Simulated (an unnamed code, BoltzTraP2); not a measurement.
# Band extrema and thermoelectric coefficients of RbLiH2 (invented, started as alpha-NaFeO2), part 2 of 3

Aim: where do the bands of RbLiH2 (invented, started as alpha-NaFeO2) have their extrema, how heavy are electrons and holes, and what Seebeck coefficient follows?

unnamed code; DFT PBEsol, scalar-relativistic, plane waves, PAW.

So far, gap on the ground-state mesh (eV): step 2 (a first look on a coarse mesh) 2.46; step 3 (relaxing cell and atoms) 2.50; step 4 (relaxing cell and atoms, k-mesh 9×9×9, smearing width 0.02 eV) 2.50. The relaxed cell has a = 3.503, c = 18.110 Å (conventional setting).

**5. Tighter thresholds**

The runs that follow take small differences, which need a base closer to rest than an ordinary relaxation gives.

The input, input.yaml:

```yaml
crystal:
  lattice:
    - [1.751439845, 1.0111944375, 6.0367739871]
    - [-1.751439845, 1.0111944375, 6.0367739871]
    - [0.0, -2.0223883604, 6.0367740733]
  atoms:
    - { symbol: Li, position: [1.0, 0.0, 0.0] }
    - { symbol: Rb, position: [0.5, 0.5, 0.5] }
    - { symbol: H, position: [0.2721795104, 0.2721795104, 0.2721795104] }
    - { symbol: H, position: [0.7278204896, 0.7278204896, 0.7278204896] }
kpoints:
  mp_grid: { grid: [9, 9, 9] }
hamiltonian:
  xc: pbesol
scf:
  occupations: { method: fixed }
output:
  forces: true
  stress: true
  eigenvalues: true
relax:
  adjacent_minimum: "off"
  f_tol: 0.001
  max_steps: 60
  cell: { stress_tol: 0.01 }
```

The run is started by

```
$ dft run input.yaml --threads 2 --pin off --max-ram 5120MiB --backend cpu --events-out ev --progress --plain --runs-dir out
```

Numbers of over 12 decimals in the logs are rounded to 6 here.

What it wrote:

```text
[...]
Crystal: 4 atoms, lattice volume = 64.148 Å³
Basis set: ecut = 420 eV, 1245 PW (Γ), FFT grids on a1−a3, a2−a3, a3, exchange–correlation on 48×48×90 points (8 copies of the dense FFT grid, shifted against one another)
Bands: 11, of which v1, the nominal top of the filled ones, is band 7 counted from 1 (6 counted from 0)
Symmetry: 12 space group operations
[...]
cell:  # Å, volume = 64.1484 Å³
    - [1.751440, 1.011194, 6.036774]
    - [-1.751440, 1.011194, 6.036774]
    - [0.0, -2.022388, 6.036774]
  atoms:
    - { symbol: Li, position: [1.0, 0.0, -5.551115123125783e-17] }
    - { symbol: Rb, position: [0.5, 0.5, 0.5] }
    - { symbol: H, position: [0.2721795104, 0.2721795104, 0.2721795104] }
    - { symbol: H, position: [0.7278204896, 0.7278204896, 0.727820] }
[key lines of the parts left out:]
SCF converged after 6 iterations
Free energy (F): -3451.715611 eV
Fermi energy:    2.654066 eV
P = ⅓ Tr σ = -0.0047 GPa (-0.047 kbar)
```

Run time: 10 s. Hardware: 2 threads of Arm Neoverse N1, shared host; peak memory 0.36 GiB; 15 s of CPU time.

Little changed from the start: no atom moved by 0.005 Å and no cell edge by 0.1 %.

This step gave:

- pressure: -0.004723 GPa

**6. Band mesh and path**

Transport needs the bands over the whole zone. They are solved at fixed density on 15×15×15 points, with empty bands.

input.yaml, the sections that differ from step 5:

```yaml
kpoints:
  mp_grid: { grid: [9, 9, 9] }
  band_path:
    path:
      - [[0.0, 0.0, 0.0], [0.5, 0.5, 0.5], [0.81462789, 0.18537211, 0.5]]
      - [[0.5, -0.18537211, 0.18537211], [0.5, 0.0, 0.0], [0.0, 0.0, 0.0], [0.34268606, -0.34268606, 0.0]]
      - [[0.65731394, 0.0, 0.34268606], [0.5, 0.0, 0.5], [0.0, 0.0, 0.0]]
    npoints: 8
scf:
  occupations: { method: gaussian, width: 0.01 }
  n_extra_bands: 10
output:
  eigenvalues: true
  boltztrap: { nscf_kmesh: [15, 15, 15] }
checkpoint:
  read: start.run
  write: ck
  compress: false
  write_wavefunctions: false
  write_every: 100000
# crystal, hamiltonian: as in step 5
# relax: removed
```

What it wrote:

```text
Warning: checkpoint.read: basis.xc_grid differs: saved 2, current 1 (points along each axis for each point of the dense box; where the key is left out runs that use forces, runs that use the stress, dielectric runs by a finite field, finite-displacement phonons, runs of phonons.displacement_patterns under a GGA or a meta-GGA, phonons by method: dfpt, dielectric runs by the response, runs on support functions, runs on [...]
[...]
Crystal: 4 atoms, lattice volume = 64.148 Å³
Basis set: ecut = 420 eV, 1245 PW (Γ), FFT grids on a1−a3, a2−a3, a3
Bands: 17, of which v1, the nominal top of the filled ones, is band 7 counted from 1 (6 counted from 0)
Symmetry: 12 space group operations
[...]
k-points: 85 of 729
[...]
SCF iter   3: F=-3451.715623 eV  HF=-3451.715623 eV  |F-HF|=4.41e-11  |Δ(HF+E_count)|=  8.87e-11  Δρ=4.17e-7  dr2=8.53e-11  ethr=2.04e-12  ⟨swp⟩=1.0  Hψ=3489  notcnv=0
SCF 1 converged in 3 iterations: F = -3451.715623 eV  dr2 = 8.53e-11
[...]
NSCF: frozen V_eff on 59 k-points
[...]
SCF converged after 3 iterations
Free energy (F): -3451.715623 eV
[...]
Internal energy: -3451.715623 eV  (E = F + TS)
E sigma→0 (E₀):  -3451.715623 eV
Fermi energy:    3.905971 eV
[...]
--- Band table (eV; the first three rows and the last of 85) ---
  k-point 0: bands = [... 3 lower, -7.4725, -7.4725, -0.7794, 2.1946, 5.1578, 9.6137, 9.6137, 11.6650, ... 6 higher]
  k-point 1: bands = [... 3 lower, -7.7045, -7.5179, -0.5789, 2.1799, 5.5503, 8.7786, 9.9687, 11.2930, ... 6 higher]
  k-point 2: bands = [... 3 lower, -8.0771, -7.6301, -0.0704, 2.1693, 6.3049, 7.8344, 9.6404, 10.6999, ... 6 higher]
  k-point 84: bands = [... 3 lower, -7.7040, -7.5181, 0.2357, 0.9404, 6.5771, 8.7552, 9.9134, 9.9240, ... 6 higher]
```

The job ended after 17 s (2 threads; peak memory 0.4 GiB).

The electronic bands at the labelled points (eV, zero at the Fermi level of the run; v1 is the highest filled band, c1 the lowest empty one):

| point | v2 | v1 | c1 | c2 | c3 | c4 |
| --- | --- | --- | --- | --- | --- | --- |
| Γ | -4.68 | -1.71 | 1.25 | 5.71 | 5.71 | 7.76 |
| halfway | -4.37 | -2.34 | 1.80 | 5.69 | 5.69 | 7.04 |
| T | -3.73 | -3.22 | 2.33 | 5.67 | 5.67 | 6.66 |
| halfway | -3.32 | -2.08 | 3.38 | 3.68 | 4.43 | 4.61 |
| H2 | -2.13 | -1.82 | 2.71 | 3.08 | 3.59 | 4.29 |
| jump to H0 | -2.13 | -1.82 | 2.71 | 3.08 | 3.59 | 4.29 |
| halfway | -2.62 | -1.45 | 2.03 | 3.28 | 3.35 | 5.22 |
| L | -2.98 | -1.24 | 1.38 | 2.73 | 3.92 | 5.98 |
| halfway | -3.82 | -1.73 | 2.46 | 3.85 | 5.37 | 6.48 |
| Γ | -4.68 | -1.71 | 1.25 | 5.71 | 5.71 | 7.76 |
| halfway | -3.52 | -1.76 | 3.22 | 3.29 | 4.64 | 5.84 |
| S0 | -1.99 | -1.96 | 2.73 | 3.08 | 3.50 | 4.47 |
| jump to S2 | -1.99 | -1.96 | 2.73 | 3.08 | 3.50 | 4.47 |
| halfway | -2.18 | -2.02 | 1.81 | 3.56 | 4.17 | 5.23 |
| F | -2.28 | -2.14 | 1.24 | 3.60 | 4.18 | 6.00 |
| halfway | -3.70 | -1.91 | 2.62 | 3.85 | 4.82 | 7.05 |
| Γ | -4.68 | -1.71 | 1.25 | 5.71 | 5.71 | 7.76 |

The electronic bands as a text plot (rows in eV, shown from -4.7 to 5.3 only; labels by their first letter):

```
    5.0 |        + +++    +                  ++     +
    4.6 |       + +     ++       +  +    ++ +  +++++     ++++ +
    4.2 |          +++++      +++  +         +++    +++++    +
    3.8 |        ++      +  ++   ++        + ++ +  +  ++  +++
    3.4 |        ++    ++ ++   ++           +    +++++  ++
    3.0 |       +  +++++++ ++ +              +++++
    2.6 |     ++      ++ +   +    +        +   + +++       ++
    2.1 |   ++            +      + +                      +  +
    1.7 | ++               ++ +++   +    ++         ++   +    +
    1.3 |+                   +       ++++             +++      ++
    0.9 |
    0.5 |
    0.1 |
   -0.3 |
   -0.8 |
   -1.2 |                  ****
   -1.6 |*         ****  **    **************                 ***
   -2.0 | *       *    **                    *****************
   -2.4 |  *     *    *  *                     *     ****
   -2.8 |   *   *    *    ****               **          *
   -3.2 |    ***  ***         ***                         *
   -3.6 |    *****               **         *              **
   -4.1 |   *                      *       *                 *
   -4.5 |***                        *******                   ***
         Γ   T        H|H    L         Γ         S|S   F        Γ
```

On this path the gap is indirect, 2.48 eV, with the valence top at L and the conduction bottom at F. The least direct gap is 2.62 eV.

**7. Search between mesh points**

An extremum need not lie on a mesh point. Small steps around each candidate give slope and curvature, and a Newton step moves towards the true extremum.

input.yaml, the sections that differ from step 6:

```yaml
kpoints:
  mp_grid: { grid: [9, 9, 9] }
output:
  eigenvalues: true
  eigenstates:
    kpoints:
      - [0.133333333, -0.4, -0.4]
      - [0.152846464, -0.419513131, -0.4]
      - [0.144599247, -0.388734087, -0.422531821]
      - [0.200590204, -0.33274313, -0.332743129]
      - [0.155097404, -0.405831664, -0.415932403]
      - [0.139164997, -0.421764071, -0.384067597]
      - [0.19468899, -0.366240078, -0.35244221]
      - [0.099573412, -0.461355656, -0.44755779]
      [... 30 more points cut here ...]
# crystal, hamiltonian, scf, checkpoint: as in step 6
```

What it wrote:

```text
[...]
Crystal: 4 atoms, lattice volume = 64.148 Å³
Basis set: ecut = 420 eV, 1245 PW (Γ), FFT grids on a1−a3, a2−a3, a3
Bands: 17, of which v1, the nominal top of the filled ones, is band 7 counted from 1 (6 counted from 0)
Symmetry: 12 space group operations
[...]
k-points: 85 of 729
[...]
SCF iter   3: F=-3451.715623 eV  HF=-3451.715623 eV  |F-HF|=4.41e-11  |Δ(HF+E_count)|=  8.87e-11  Δρ=4.17e-7  dr2=8.53e-11  ethr=2.04e-12  ⟨swp⟩=1.0  Hψ=3489  notcnv=0
SCF 1 converged in 3 iterations: F = -3451.715623 eV  dr2 = 8.53e-11
[...]
SCF converged after 3 iterations
Free energy (F): -3451.715623 eV
[...]
Internal energy: -3451.715623 eV  (E = F + TS)
E sigma→0 (E₀):  -3451.715623 eV
Fermi energy:    3.905971 eV
[...]
--- Band table (eV; the first three rows and the last of 85) ---
  k-point 0: bands = [... 3 lower, -7.4725, -7.4725, -0.7794, 2.1946, 5.1578, 9.6137, 9.6137, 11.6650, ... 6 higher]
  k-point 1: bands = [... 3 lower, -7.7045, -7.5179, -0.5789, 2.1799, 5.5503, 8.7786, 9.9687, 11.2930, ... 6 higher]
  k-point 2: bands = [... 3 lower, -8.0771, -7.6301, -0.0704, 2.1693, 6.3049, 7.8344, 9.6404, 10.6999, ... 6 higher]
  k-point 84: bands = [... 3 lower, -7.7040, -7.5181, 0.2357, 0.9404, 6.5771, 8.7552, 9.9134, 9.9240, ... 6 higher]
```

It took 6.5 s on 2 threads; peak memory 0.35 GiB.

**8. Locating the extrema**

input.yaml, the sections that differ from step 7:

```yaml
output:
  eigenvalues: true
  eigenstates:
    kpoints:
      - [0.036346881, -0.472751533, -0.472751533]
      - [0.042851258, -0.47925591, -0.472751533]
      - [0.040102186, -0.468996229, -0.48026214]
      - [0.058765838, -0.450332576, -0.450332576]
      - [0.043601571, -0.474695421, -0.478062334]
      - [0.038290769, -0.480006223, -0.467440732]
      - [0.056798767, -0.461498226, -0.456898936]
      - [0.025093574, -0.493203418, -0.48860413]
      [... 30 more points cut here ...]
# crystal, kpoints, hamiltonian, scf, checkpoint: as in step 7
```

What it wrote:

```text
[...]
Crystal: 4 atoms, lattice volume = 64.148 Å³
Basis set: ecut = 420 eV, 1245 PW (Γ), FFT grids on a1−a3, a2−a3, a3
Bands: 17, of which v1, the nominal top of the filled ones, is band 7 counted from 1 (6 counted from 0)
Symmetry: 12 space group operations
[...]
k-points: 85 of 729
[...]
--- Band table (eV; the first three rows and the last of 85) ---
  k-point 0: bands = [... 3 lower, -7.4725, -7.4725, -0.7794, 2.1946, 5.1578, 9.6137, 9.6137, 11.6650, ... 6 higher]
  k-point 1: bands = [... 3 lower, -7.7045, -7.5179, -0.5789, 2.1799, 5.5503, 8.7786, 9.9687, 11.2930, ... 6 higher]
  k-point 2: bands = [... 3 lower, -8.0771, -7.6301, -0.0704, 2.1693, 6.3049, 7.8344, 9.6404, 10.6999, ... 6 higher]
  k-point 84: bands = [... 3 lower, -7.7040, -7.5181, 0.2357, 0.9404, 6.5771, 8.7552, 9.9134, 9.9240, ... 6 higher]
[key lines of the parts left out:]
SCF converged after 3 iterations
Free energy (F): -3451.715623 eV
Fermi energy:    3.905971 eV
```

It took 6.8 s on 2 threads; peak memory 0.35 GiB.

**9. Curvature at the band edges**

The curvature is taken from levels at small steps around each extremum, in 13 directions and at two step lengths.

input.yaml, the sections that differ from step 8:

```yaml
output:
  eigenvalues: true
  eigenstates:
    kpoints:
      - [0.0, 0.0, 0.0]
      - [0.002230002, -0.002230002, 0.0]
      - [0.001287493, 0.001287493, -0.002574985]
      - [0.007686259, 0.007686259, 0.007686259]
      - [0.002487245, -0.000666455, -0.001820789]
      - [0.000666455, -0.002487245, 0.001820789]
      - [0.007011856, 0.003858156, 0.005435006]
      - [-0.003858156, -0.007011856, -0.005435006]
      [... 204 more points cut here ...]
# crystal, kpoints, hamiltonian, scf, checkpoint: as in step 8
```

What it wrote:

```text
[...]
Crystal: 4 atoms, lattice volume = 64.148 Å³
Basis set: ecut = 420 eV, 1245 PW (Γ), FFT grids on a1−a3, a2−a3, a3
Bands: 17, of which v1, the nominal top of the filled ones, is band 7 counted from 1 (6 counted from 0)
Symmetry: 12 space group operations
[...]
k-points: 85 of 729
[...]
SCF iter   3: F=-3451.715623 eV  HF=-3451.715623 eV  |F-HF|=4.41e-11  |Δ(HF+E_count)|=  8.87e-11  Δρ=4.17e-7  dr2=8.53e-11  ethr=2.04e-12  ⟨swp⟩=1.0  Hψ=3489  notcnv=0
SCF 1 converged in 3 iterations: F = -3451.715623 eV  dr2 = 8.53e-11
[...]
SCF converged after 3 iterations
Free energy (F): -3451.715623 eV
[...]
Internal energy: -3451.715623 eV  (E = F + TS)
E sigma→0 (E₀):  -3451.715623 eV
Fermi energy:    3.905971 eV
[...]
--- Band table (eV; the first three rows and the last of 85) ---
  k-point 0: bands = [... 3 lower, -7.4725, -7.4725, -0.7794, 2.1946, 5.1578, 9.6137, 9.6137, 11.6650, ... 6 higher]
  k-point 1: bands = [... 3 lower, -7.7045, -7.5179, -0.5789, 2.1799, 5.5503, 8.7786, 9.9687, 11.2930, ... 6 higher]
  k-point 2: bands = [... 3 lower, -8.0771, -7.6301, -0.0704, 2.1693, 6.3049, 7.8344, 9.6404, 10.6999, ... 6 higher]
  k-point 84: bands = [... 3 lower, -7.7040, -7.5181, 0.2357, 0.9404, 6.5771, 8.7552, 9.9134, 9.9240, ... 6 higher]
```

Elapsed: 11 s, on 2 threads; peak memory 0.35 GiB.

Numbers from this step:

```yaml
gap: 2.478 eV
least_direct_gap_at_the_extrema: 2.620 eV
```

Principal masses from central differences at 0.008 and 0.03 1/Å; none where several bands meet, where no mass tensor could be fitted or where the gap at the point is too small for a parabola. Band extrema:

| band | point | k1 | k2 | k3 | valleys in the zone | degeneracy | E - E_VBM (eV) | direct gap there (eV) | m1 (m_e) | m2 (m_e) | m3 (m_e) | DOS mass of one valley (m_e) | conductivity mass (m_e) | non-parabolicity (1/eV) |
| --- | --- | --- | --- | --- | --- | --- | --- | --- | --- | --- | --- | --- | --- | --- |
| conduction | Γ | 0 | 0 | 0 | 1 | 1 | 2.493 | 2.963 | 0.349 | 0.502 | 0.502 | 0.445 | 0.438 | - |
| conduction | F | 0 | -0.5 | -0.5 | 3 | 1 | 2.478 | 3.373 | 0.398 | 0.478 | 4.62 | 0.958 | 0.622 | - |
| valence | (0.03,0.03,0.52) | 0.0335 | 0.0335 | -0.4818 | 6 | 1 | 0 | 2.62 | 0.353 | 2.23 | 17.7 | 2.4 | 0.9 | - |
| valence | Γ | 0 | 0 | 0 | 1 | 1 | -0.4699 | 2.963 | - | - | - | - | - | - |

Cartesian directions of the cell. Directional masses, by row:

| band | point | branch from the edge | offset from the edge (eV) | m along 100 (m_e) | m along 010 (m_e) | m along 001 (m_e) | m along 110 (m_e) | m along 101 (m_e) | m along 011 (m_e) | m along 111 (m_e) |
| --- | --- | --- | --- | --- | --- | --- | --- | --- | --- | --- |
| conduction | Γ | 1 | 0 | 0.502 | 0.502 | 0.349 | 0.502 | 0.412 | 0.412 | 0.438 |
| conduction | F | 1 | 0 | 0.472 | 0.476 | 1.67 | 0.47 | 1.61 | 1.08 | 1.19 |
| valence | (0.03,0.03,0.52) | 1 | 0 | 2.24 | 0.735 | 0.651 | 1.11 | 1.01 | 17.5 | 5.4 |
| valence | Γ | 1 | 0 | - | - | 0.317 | - | 0.648 | 0.648 | 0.969 |

The refined gap is 2.478 eV, 26 meV under the value on the ground-state mesh, which misses an extremum.

(Part 2 of 3 ends here.)

[Launcher and loader lines and one remark on files are left out of these logs.]

[Logs are printed without paths, hosts, clocks, repeated set-up lines and the standing remarks that a program may print on its own settings, such as how far it seeks lower states.]

[Hosts, paths, dates, database ids (printed as entryN), source tags and the programs' standing remarks are cut or masked in the printed files.]
